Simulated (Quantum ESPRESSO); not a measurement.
# Calculated records

Work function and surface energy of Al(100) against thickness. The cell holds 8 atoms: 8 Al. Its edges and angles: a = 2.864 Å, b = 2.864 Å, c = 29.175 Å, α = 90.0°, β = 90.0°, γ = 90.0°. It derives from Al. Vacuum lies along c. The calculation used plane-wave DFT, PBE, GBRV ultrasoft pseudopotentials (and 1 further level or step) in Quantum ESPRESSO 7.5, with cutoff 40 Ry, smearing, Marzari-Vanderbilt smearing, smearing width 0.02 Ry, SCF threshold 1.00e-7, metal on, maxstep 100, builder fcc100, a 4.05, (3, 4, 5, 6, 7, 8) layers, vacuum 7.5, k 10, k2 10, gbrv-pbe-1.5 potentials, 10×10×1 k-mesh, assume isolated esm, esm bc bc1 in one of its runs. The work function of the thickest slab, PBE, GBRV ultrasoft is 4.25 eV. The unrelaxed surface energy, PBE, GBRV ultrasoft is 1.00 J/m², the work function of the thickest slab, PBE, PseudoDojo norm-conserving is 4.25 eV and the unrelaxed surface energy, PBE, PseudoDojo norm-conserving is 1.02 J/m². It took 2 runs, 17 min in all on 2 MPI ranks of Arm Neoverse N1, shared host (the runs of this entry). The thickest slab gives a work function of 4.25 eV and the series an unrelaxed surface energy of 1.00 J/m² (PBE, GBRV ultrasoft). The work function swings by 0.26 eV over 3 to 8 layers and by 0.02 eV over the last step; confined states crossing the Fermi level and the finite mesh both contribute. The slabs are cut from the bulk at the tabulated lattice constant and not relaxed; the surface energy comes from a straight line through the energies of all but the thinnest slab.

```
CELL_PARAMETERS angstrom
2.86378 0.00000 0.00000
0.00000 2.86378 0.00000
0.00000 0.00000 29.17500
ATOMIC_POSITIONS crystal
Al 0.50000 0.50000 0.25707
Al 0.00000 0.00000 0.32648
Al 0.50000 0.50000 0.39589
Al 0.00000 0.00000 0.46530
Al 0.50000 0.50000 0.53470
Al 0.00000 0.00000 0.60411
Al 0.50000 0.50000 0.67352
Al 0.00000 0.00000 0.74293
```

[Logs are printed without paths, hosts, clocks, repeated set-up lines and the standing remarks that a program may print on its own settings, such as how far it seeks lower states.]

[Hosts, paths, dates, database ids (printed as entryN), source tags and the programs' standing remarks are cut or masked in the printed files.]

[Maps of the electrostatic potential energy from the unnamed code leave out the sawtooth potential of an applied field or a dipole correction, so their vacuum need not be flat; planar profiles and work functions include it.]
